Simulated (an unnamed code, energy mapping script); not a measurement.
# Spin model of YNiO2 in the infinite layer structure from collinear orders, part 2 of 3

Aim: the exchange couplings of YNiO2 in the infinite layer structure from the energies of a few collinear orders, and the ordering temperature that they give.

PBE with U = 7 eV, J = 1 eV on Ni d, ortho-atomic projectors; plane waves, U on orthogonalised atomic orbitals unless named otherwise, collinear spin, no spin–orbit coupling.

So far. Step 4 (Compensated +− start in cell A (8 atoms)): The run ends antiferromagnetic, 1.72 meV a magnetic atom below the parallel order of its cell (energies taken at zero occupation width, not the printed F). Step 5 (Order 3: parallel, cell B of 8 atoms): The run ends ferromagnetic. For each magnetic atom its energy differs from the parallel run of the first cell by -1.61 meV, an error that one common reference would have brought in.

## (6) Compensated +− start in cell B (8 atoms)

This order reverses 0 of the 2 neighbours at 3.10 Å, 4 of the 4 neighbours at 3.93 Å and 8 of the 8 neighbours at 5.01 Å, counted for an average magnetic atom.

File input.yaml:

```yaml
crystal:
  lattice:
    - [0.0, 0.0, -3.103120039]
    - [3.932394766, 3.932394766, 0.0]
    - [3.932394766, -3.932394766, 0.0]
  atoms:
    - { symbol: "Y", position: [0.5, 0.5, 0.0] }
    - { symbol: "Y", position: [0.5, 0.0, 0.5] }
    - { symbol: Ni, position: [0.0, 0.0, 0.0], spin: 2.0 }
    - { symbol: Ni, position: [0.0, 0.5, 0.5], spin: -2.0 }
    - { symbol: O, position: [0.0, 0.25, 0.25] }
    - { symbol: O, position: [0.0, 0.75, 0.75] }
    - { symbol: O, position: [0.0, 0.25, 0.75] }
    - { symbol: O, position: [0.0, 0.75, 0.25] }
magnetization:
  spin_polarized: true
kpoints:
  mp_grid: { grid: [12, 7, 7] }
hamiltonian:
  xc: pbe
  hubbard:
    sites:
      - { species: Ni, l: d, u: 7.0, j: 1.0 }
      - { site: 2, l: d, u: 7.0, j: 1.0, starting_ns: [{ spin: up, occupation_matrix: ni2_major }, { spin: down, occupation_matrix: ni2_minor }] }
      - { site: 3, l: d, u: 7.0, j: 1.0, starting_ns: [{ spin: up, occupation_matrix: ni2_minor }, { spin: down, occupation_matrix: ni2_major }] }
    projectors: ortho-atomic
    occupation_matrices:
      ni2_major:
        matrix:
          - [0.919, 0.0, 0.0, 0.0, 0.0]
          - [0.0, 0.98, 0.0, 0.0, 0.0]
          - [0.0, 0.0, 0.98, 0.0, 0.0]
          - [0.0, 0.0, 0.0, 0.972, 0.0]
          - [0.0, 0.0, 0.0, 0.0, 0.987]
      ni2_minor:
        matrix:
          - [0.864, 0.0, 0.0, 0.0, 0.0]
          - [0.0, 0.975, 0.0, 0.0, 0.0]
          - [0.0, 0.0, 0.975, 0.0, 0.0]
          - [0.0, 0.0, 0.0, 0.13, 0.0]
          - [0.0, 0.0, 0.0, 0.0, 0.986]
scf:
  occupations: { method: fermi_dirac, width: 0.05 }
output:
  eigenvalues: true
```

Started as:

```console
$ dft run input.yaml --threads 4 --pin off --max-ram 8192MiB --backend cpu --events-out ev --progress --plain --runs-dir out
```

Numbers of over 12 decimals in the logs are rounded to 6 here.

Output:

```text
[...]
Crystal: 8 atoms, lattice volume = 95.972 Å³
Basis set: ecut = 420 eV, 1879 PW (Γ)
Bands: 52, of which v1, the nominal top of the filled ones, is band 41 counted from 1 (40 counted from 0)
Symmetry: 16 space group operations
[...]
k-points: 70 of 588
[...]
Starting moments: Σ|m| = 4 μB on 2 of 8 sites
[...]
k-point 1 ↑: bands = [... 37 lower, 11.0332, 11.9947, 12.0292, 12.1927, 13.2803, 15.3970, 15.5226, 16.5936, ... 7 higher]
  k-point 2 ↑: bands = [... 37 lower, 11.3288, 11.8429, 11.9671, 12.2605, 13.5768, 14.9969, 16.1440, 16.8427, ... 7 higher]
  k-point 69 ↓: bands = [... 37 lower, 11.5406, 11.6243, 11.7723, 13.4685, 15.9455, 16.7477, 16.7912, 16.9262, ... 7 higher]
Occupation matrices written to <dir>
[key lines of the parts left out:]
SCF converged after 17 iterations
Magnetization: 0.0000 μB (41.0000 up, 41.0000 down)
Free energy (F): -21649.998182 eV
Fermi energy:    13.430637 eV
```

Run time: 8.6 s. Hardware: 4 threads of Arm Neoverse V2, shared host; peak memory 0.83 GiB; 33 s of CPU time.

The run ends antiferromagnetic, 16.14 meV a magnetic atom below the parallel order of its cell (energies taken at zero occupation width, not the printed F).

## (7) Parallel start in cell C (8 atoms)

The parallel order again, as the reference for this cell.

This run holds the same structure in another cell (a 3.103 → 5.009 Å, b 5.561 → 5.009 Å, c 5.561 → 5.009 Å, α 90.0 → 103.4°, β 90.0 → 112.6°, γ 90.0 → 112.6°).

File input.yaml:

```yaml
crystal:
  lattice:
    - [3.932394766, 0.0, 3.103120039]
    - [0.0, -3.932394766, -3.103120039]
    - [0.0, 3.932394766, -3.103120039]
  atoms:
    - { symbol: "Y", position: [0.5, 0.25, 0.75] }
    - { symbol: "Y", position: [0.5, 0.75, 0.25] }
    - { symbol: Ni, position: [0.0, 0.5, 0.5], spin: 2.0 }
    - { symbol: Ni, position: [0.0, 0.0, 0.0], spin: 2.0 }
    - { symbol: O, position: [0.5, 0.75, 0.75] }
    - { symbol: O, position: [0.5, 0.25, 0.25] }
    - { symbol: O, position: [0.0, 0.25, 0.75] }
    - { symbol: O, position: [0.0, 0.75, 0.25] }
magnetization:
  spin_polarized: true
kpoints:
  mp_grid: { grid: [9, 9, 9] }
hamiltonian:
  xc: pbe
  hubbard:
    sites:
      - { species: Ni, l: d, u: 7.0, j: 1.0 }
      - { site: 2, l: d, u: 7.0, j: 1.0, starting_ns: [{ spin: up, occupation_matrix: ni2_major }, { spin: down, occupation_matrix: ni2_minor }] }
      - { site: 3, l: d, u: 7.0, j: 1.0, starting_ns: [{ spin: up, occupation_matrix: ni2_major }, { spin: down, occupation_matrix: ni2_minor }] }
    projectors: ortho-atomic
    occupation_matrices:
      ni2_major:
        matrix:
          - [0.919, 0.0, 0.0, 0.0, 0.0]
          - [0.0, 0.98, 0.0, 0.0, 0.0]
          - [0.0, 0.0, 0.98, 0.0, 0.0]
          - [0.0, 0.0, 0.0, 0.972, 0.0]
          - [0.0, 0.0, 0.0, 0.0, 0.987]
      ni2_minor:
        matrix:
          - [0.864, 0.0, 0.0, 0.0, 0.0]
          - [0.0, 0.975, 0.0, 0.0, 0.0]
          - [0.0, 0.0, 0.975, 0.0, 0.0]
          - [0.0, 0.0, 0.0, 0.13, 0.0]
          - [0.0, 0.0, 0.0, 0.0, 0.986]
scf:
  occupations: { method: fermi_dirac, width: 0.05 }
output:
  eigenvalues: true
```

Output:

```text
[...]
Crystal: 8 atoms, lattice volume = 95.972 Å³
Basis set: ecut = 420 eV, 1907 PW (Γ)
Bands: 52, of which v1, the nominal top of the filled ones, is band 41 counted from 1 (40 counted from 0)
Symmetry: 32 space group operations
[...]
k-points: 75 of 729
[...]
Starting moments: Σ|m| = 4 μB on 2 of 8 sites
[...]
k-point 1 ↑: bands = [... 37 lower, 11.4825, 11.5811, 11.7187, 11.9854, 13.2337, 13.4378, 14.0761, 15.3671, ... 7 higher]
  k-point 2 ↑: bands = [... 37 lower, 11.1831, 11.3303, 11.6102, 11.8305, 13.7442, 13.7455, 14.2995, 15.9436, ... 7 higher]
  k-point 74 ↓: bands = [... 37 lower, 12.1997, 12.1997, 12.7237, 15.6595, 17.0066, 17.1448, 17.1967, 17.3126, ... 7 higher]
Occupation matrices written to <dir>
[key lines of the parts left out:]
SCF converged after 14 iterations
Magnetization: 1.8854 μB (41.9427 up, 40.0573 down)
Free energy (F): -21649.963455 eV
Fermi energy:    13.685218 eV
```

It took 14 s on 4 threads; peak memory 0.91 GiB; 56 s of CPU time.

The run ends ferromagnetic. For each magnetic atom its energy differs from the parallel run of the first cell by -0.40 meV, an error that one common reference would have brought in.

## (8) Order 6: compensated +−, cell C of 8 atoms

This order reverses 2 of the 2 neighbours at 3.10 Å, 4 of the 4 neighbours at 3.93 Å and 0 of the 8 neighbours at 5.01 Å, counted for an average magnetic atom.

input.yaml, as its differences from that of step 7:

```diff
@@ -9,3 +9,3 @@
     - { symbol: Ni, position: [0.0, 0.5, 0.5], spin: 2.0 }
-    - { symbol: Ni, position: [0.0, 0.0, 0.0], spin: 2.0 }
+    - { symbol: Ni, position: [0.0, 0.0, 0.0], spin: -2.0 }
     - { symbol: O, position: [0.5, 0.75, 0.75] }
@@ -24,3 +24,3 @@
       - { site: 2, l: d, u: 7.0, j: 1.0, starting_ns: [{ spin: up, occupation_matrix: ni2_major }, { spin: down, occupation_matrix: ni2_minor }] }
-      - { site: 3, l: d, u: 7.0, j: 1.0, starting_ns: [{ spin: up, occupation_matrix: ni2_major }, { spin: down, occupation_matrix: ni2_minor }] }
+      - { site: 3, l: d, u: 7.0, j: 1.0, starting_ns: [{ spin: up, occupation_matrix: ni2_minor }, { spin: down, occupation_matrix: ni2_major }] }
     projectors: ortho-atomic
```

Output:

```text
[...]
Crystal: 8 atoms, lattice volume = 95.972 Å³
Basis set: ecut = 420 eV, 1907 PW (Γ)
Bands: 52, of which v1, the nominal top of the filled ones, is band 41 counted from 1 (40 counted from 0)
Symmetry: 16 space group operations
[...]
k-points: 75 of 729
[...]
Starting moments: Σ|m| = 4 μB on 2 of 8 sites
[...]
k-point 1 ↑: bands = [... 37 lower, 11.8195, 11.9618, 12.2712, 12.4659, 13.2772, 13.6332, 15.5268, 16.4599, ... 7 higher]
  k-point 2 ↑: bands = [... 37 lower, 11.5075, 11.8592, 12.3279, 12.3652, 13.7935, 14.4287, 16.0646, 16.7896, ... 7 higher]
  k-point 74 ↓: bands = [... 37 lower, 12.1015, 12.1015, 12.2197, 12.4414, 15.5999, 17.0311, 17.1159, 17.2584, ... 7 higher]
Occupation matrices written to <dir>
[key lines of the parts left out:]
SCF converged after 15 iterations
Magnetization: 0.0000 μB (41.0000 up, 41.0000 down)
Free energy (F): -21650.000073 eV
Fermi energy:    13.009403 eV
```

Elapsed: 9.3 s, on 4 threads; peak memory 0.88 GiB; 36 s of CPU time.

The run ends antiferromagnetic, 19.90 meV a magnetic atom below the parallel order of its cell.

## (9) Run 7 (parallel; cell D, 8 atoms)

A new cell needs its own zero of energy.

This run holds the same structure in another cell (a 5.009 → 3.103 Å, b 5.009 → 3.932 Å, c 5.009 → 7.865 Å, α 103.4 → 90.0°, β 112.6 → 90.0°, γ 112.6 → 90.0°).

File input.yaml:

```yaml
crystal:
  lattice:
    - [0.0, 0.0, 3.103120039]
    - [3.932394766, 0.0, 0.0]
    - [0.0, 7.864789532, 0.0]
  atoms:
    - { symbol: "Y", position: [0.5, 0.5, 0.25] }
    - { symbol: "Y", position: [0.5, 0.5, 0.75] }
    - { symbol: Ni, position: [0.0, 0.0, 0.0], spin: 2.0 }
    - { symbol: Ni, position: [0.0, 0.0, 0.5], spin: 2.0 }
    - { symbol: O, position: [0.0, 0.5, 0.0] }
    - { symbol: O, position: [0.0, 0.5, 0.5] }
    - { symbol: O, position: [0.0, 0.0, 0.25] }
    - { symbol: O, position: [0.0, 0.0, 0.75] }
magnetization:
  spin_polarized: true
kpoints:
  mp_grid: { grid: [12, 9, 5] }
hamiltonian:
  xc: pbe
  hubbard:
    sites:
      - { species: Ni, l: d, u: 7.0, j: 1.0 }
      - { site: 2, l: d, u: 7.0, j: 1.0, starting_ns: [{ spin: up, occupation_matrix: ni2_major }, { spin: down, occupation_matrix: ni2_minor }] }
      - { site: 3, l: d, u: 7.0, j: 1.0, starting_ns: [{ spin: up, occupation_matrix: ni2_major }, { spin: down, occupation_matrix: ni2_minor }] }
    projectors: ortho-atomic
    occupation_matrices:
      ni2_major:
        matrix:
          - [0.919, 0.0, 0.0, 0.0, 0.0]
          - [0.0, 0.98, 0.0, 0.0, 0.0]
          - [0.0, 0.0, 0.98, 0.0, 0.0]
          - [0.0, 0.0, 0.0, 0.972, 0.0]
          - [0.0, 0.0, 0.0, 0.0, 0.987]
      ni2_minor:
        matrix:
          - [0.864, 0.0, 0.0, 0.0, 0.0]
          - [0.0, 0.975, 0.0, 0.0, 0.0]
          - [0.0, 0.0, 0.975, 0.0, 0.0]
          - [0.0, 0.0, 0.0, 0.13, 0.0]
          - [0.0, 0.0, 0.0, 0.0, 0.986]
scf:
  occupations: { method: fermi_dirac, width: 0.05 }
output:
  eigenvalues: true
```

Output:

```text
[...]
Crystal: 8 atoms, lattice volume = 95.972 Å³
Basis set: ecut = 420 eV, 1877 PW (Γ)
Bands: 52, of which v1, the nominal top of the filled ones, is band 41 counted from 1 (40 counted from 0)
Symmetry: 16 space group operations
[...]
k-points: 105 of 540
[...]
Starting moments: Σ|m| = 4 μB on 2 of 8 sites
[...]
k-point 1 ↑: bands = [... 37 lower, 10.5896, 10.8442, 10.9838, 11.2979, 12.0274, 13.1704, 14.1488, 15.3915, ... 7 higher]
  k-point 2 ↑: bands = [... 37 lower, 10.7094, 10.8543, 11.1151, 11.4063, 11.7750, 13.4674, 13.8374, 15.9965, ... 7 higher]
  k-point 104 ↓: bands = [... 37 lower, 11.9054, 13.1019, 13.1659, 13.9608, 14.7585, 16.6551, 16.8300, 17.4648, ... 7 higher]
Occupation matrices written to <dir>
[key lines of the parts left out:]
SCF converged after 21 iterations
Magnetization: 1.8884 μB (41.9442 up, 40.0558 down)
Free energy (F): -21649.963316 eV
Fermi energy:    13.678076 eV
```

Elapsed: 28 s, on 4 threads; peak memory 1.1 GiB; 1.8 min of CPU time.

The run ends ferromagnetic. For each magnetic atom its energy differs from the parallel run of the first cell by -0.74 meV, an error that one common reference would have brought in.

## (10) Run 8 (compensated +−; cell D, 8 atoms)

This order reverses 0 of the 2 neighbours at 3.10 Å, 2 of the 4 neighbours at 3.93 Å and 4 of the 8 neighbours at 5.01 Å, counted for an average magnetic atom.

input.yaml, as its differences from that of step 9:

```diff
@@ -9,3 +9,3 @@
     - { symbol: Ni, position: [0.0, 0.0, 0.0], spin: 2.0 }
-    - { symbol: Ni, position: [0.0, 0.0, 0.5], spin: 2.0 }
+    - { symbol: Ni, position: [0.0, 0.0, 0.5], spin: -2.0 }
     - { symbol: O, position: [0.0, 0.5, 0.0] }
@@ -24,3 +24,3 @@
       - { site: 2, l: d, u: 7.0, j: 1.0, starting_ns: [{ spin: up, occupation_matrix: ni2_major }, { spin: down, occupation_matrix: ni2_minor }] }
-      - { site: 3, l: d, u: 7.0, j: 1.0, starting_ns: [{ spin: up, occupation_matrix: ni2_major }, { spin: down, occupation_matrix: ni2_minor }] }
+      - { site: 3, l: d, u: 7.0, j: 1.0, starting_ns: [{ spin: up, occupation_matrix: ni2_minor }, { spin: down, occupation_matrix: ni2_major }] }
     projectors: ortho-atomic
```

Output:

```text
[...]
Crystal: 8 atoms, lattice volume = 95.972 Å³
Basis set: ecut = 420 eV, 1877 PW (Γ)
Bands: 52, of which v1, the nominal top of the filled ones, is band 41 counted from 1 (40 counted from 0)
Symmetry: 8 space group operations
[...]
k-points: 105 of 540
[...]
Starting moments: Σ|m| = 4 μB on 2 of 8 sites
[...]
k-point 1 ↑: bands = [... 37 lower, 10.9159, 11.1022, 11.3671, 12.1989, 13.2712, 14.1445, 15.5186, 16.5436, ... 7 higher]
  k-point 2 ↑: bands = [... 37 lower, 10.9186, 11.1820, 11.5050, 11.9706, 13.5232, 13.8874, 16.0382, 16.4020, ... 7 higher]
  k-point 104 ↓: bands = [... 37 lower, 11.8331, 11.8523, 13.0680, 13.4127, 13.9488, 14.7643, 16.6433, 16.8597, ... 7 higher]
Occupation matrices written to <dir>
[key lines of the parts left out:]
SCF converged after 21 iterations
Magnetization: 0.0000 μB (41.0000 up, 41.0000 down)
Free energy (F): -21649.959750 eV
Fermi energy:    13.415550 eV
```

Elapsed: 16 s, on 4 threads; peak memory 1 GiB; 63 s of CPU time.

The run ends antiferromagnetic, 1.90 meV a magnetic atom above the parallel order of its cell (energies taken at zero occupation width, not the printed F).

## (11) Parallel start in cell E (8 atoms)

A new cell needs its own zero of energy.

This run holds the same structure in another cell (a 3.103 → 3.932 Å, c 7.865 → 6.206 Å).

File input.yaml:

```yaml
crystal:
  lattice:
    - [3.932394766, 0.0, 0.0]
    - [0.0, 3.932394766, 0.0]
    - [0.0, 0.0, 6.206240078]
  atoms:
    - { symbol: "Y", position: [0.5, 0.5, 0.25] }
    - { symbol: "Y", position: [0.5, 0.5, 0.75] }
    - { symbol: Ni, position: [0.0, 0.0, 0.0], spin: 2.0 }
    - { symbol: Ni, position: [0.0, 0.0, 0.5], spin: 2.0 }
    - { symbol: O, position: [0.5, 0.0, 0.0] }
    - { symbol: O, position: [0.5, 0.0, 0.5] }
    - { symbol: O, position: [0.0, 0.5, 0.0] }
    - { symbol: O, position: [0.0, 0.5, 0.5] }
magnetization:
  spin_polarized: true
kpoints:
  mp_grid: { grid: [9, 9, 6] }
hamiltonian:
  xc: pbe
  hubbard:
    sites:
      - { species: Ni, l: d, u: 7.0, j: 1.0 }
      - { site: 2, l: d, u: 7.0, j: 1.0, starting_ns: [{ spin: up, occupation_matrix: ni2_major }, { spin: down, occupation_matrix: ni2_minor }] }
      - { site: 3, l: d, u: 7.0, j: 1.0, starting_ns: [{ spin: up, occupation_matrix: ni2_major }, { spin: down, occupation_matrix: ni2_minor }] }
    projectors: ortho-atomic
    occupation_matrices:
      ni2_major:
        matrix:
          - [0.919, 0.0, 0.0, 0.0, 0.0]
          - [0.0, 0.98, 0.0, 0.0, 0.0]
          - [0.0, 0.0, 0.98, 0.0, 0.0]
          - [0.0, 0.0, 0.0, 0.972, 0.0]
          - [0.0, 0.0, 0.0, 0.0, 0.987]
      ni2_minor:
        matrix:
          - [0.864, 0.0, 0.0, 0.0, 0.0]
          - [0.0, 0.975, 0.0, 0.0, 0.0]
          - [0.0, 0.0, 0.975, 0.0, 0.0]
          - [0.0, 0.0, 0.0, 0.13, 0.0]
          - [0.0, 0.0, 0.0, 0.0, 0.986]
scf:
  occupations: { method: fermi_dirac, width: 0.05 }
output:
  eigenvalues: true
```

Output:

```text
[...]
Crystal: 8 atoms, lattice volume = 95.972 Å³
Basis set: ecut = 420 eV, 1877 PW (Γ)
Bands: 52, of which v1, the nominal top of the filled ones, is band 41 counted from 1 (40 counted from 0)
Symmetry: 32 space group operations
[...]
k-points: 60 of 486
[...]
Starting moments: Σ|m| = 4 μB on 2 of 8 sites
[...]
k-point 1 ↑: bands = [... 37 lower, 10.4042, 10.4282, 10.5438, 10.5438, 11.5597, 13.2961, 15.3128, 16.7861, ... 7 higher]
  k-point 2 ↑: bands = [... 37 lower, 10.3493, 10.5218, 10.5218, 10.7563, 11.3608, 13.9989, 15.8347, 16.0412, ... 7 higher]
  k-point 59 ↓: bands = [... 37 lower, 12.1270, 12.1341, 12.1341, 15.8129, 15.8129, 16.9427, 16.9427, 17.5279, ... 7 higher]
Occupation matrices written to <dir>
[key lines of the parts left out:]
SCF converged after 20 iterations
Magnetization: 1.8989 μB (41.9494 up, 40.0506 down)
Free energy (F): -21649.959286 eV
Fermi energy:    13.660693 eV
```

The job ended after 18 s (4 threads; peak memory 0.79 GiB).

The run ends ferromagnetic. For each magnetic atom its energy differs from the parallel run of the first cell by 2.04 meV, an error that one common reference would have brought in.

(Continued in part 3 of 3.)

[Logs and program files are shortened in this print: banners, set-up blocks, solver, clock and traceback lines can be left out without a mark of their own.]

[Logs are printed without paths, hosts, clocks, repeated set-up lines and the standing remarks that a program may print on its own settings, such as how far it seeks lower states.]

[Hosts, paths, dates, database ids (printed as entryN), source tags and the programs' standing remarks are cut or masked in the printed files.]

[Where a cell is said to come from a database of computed structures, the database is the Materials Project.]
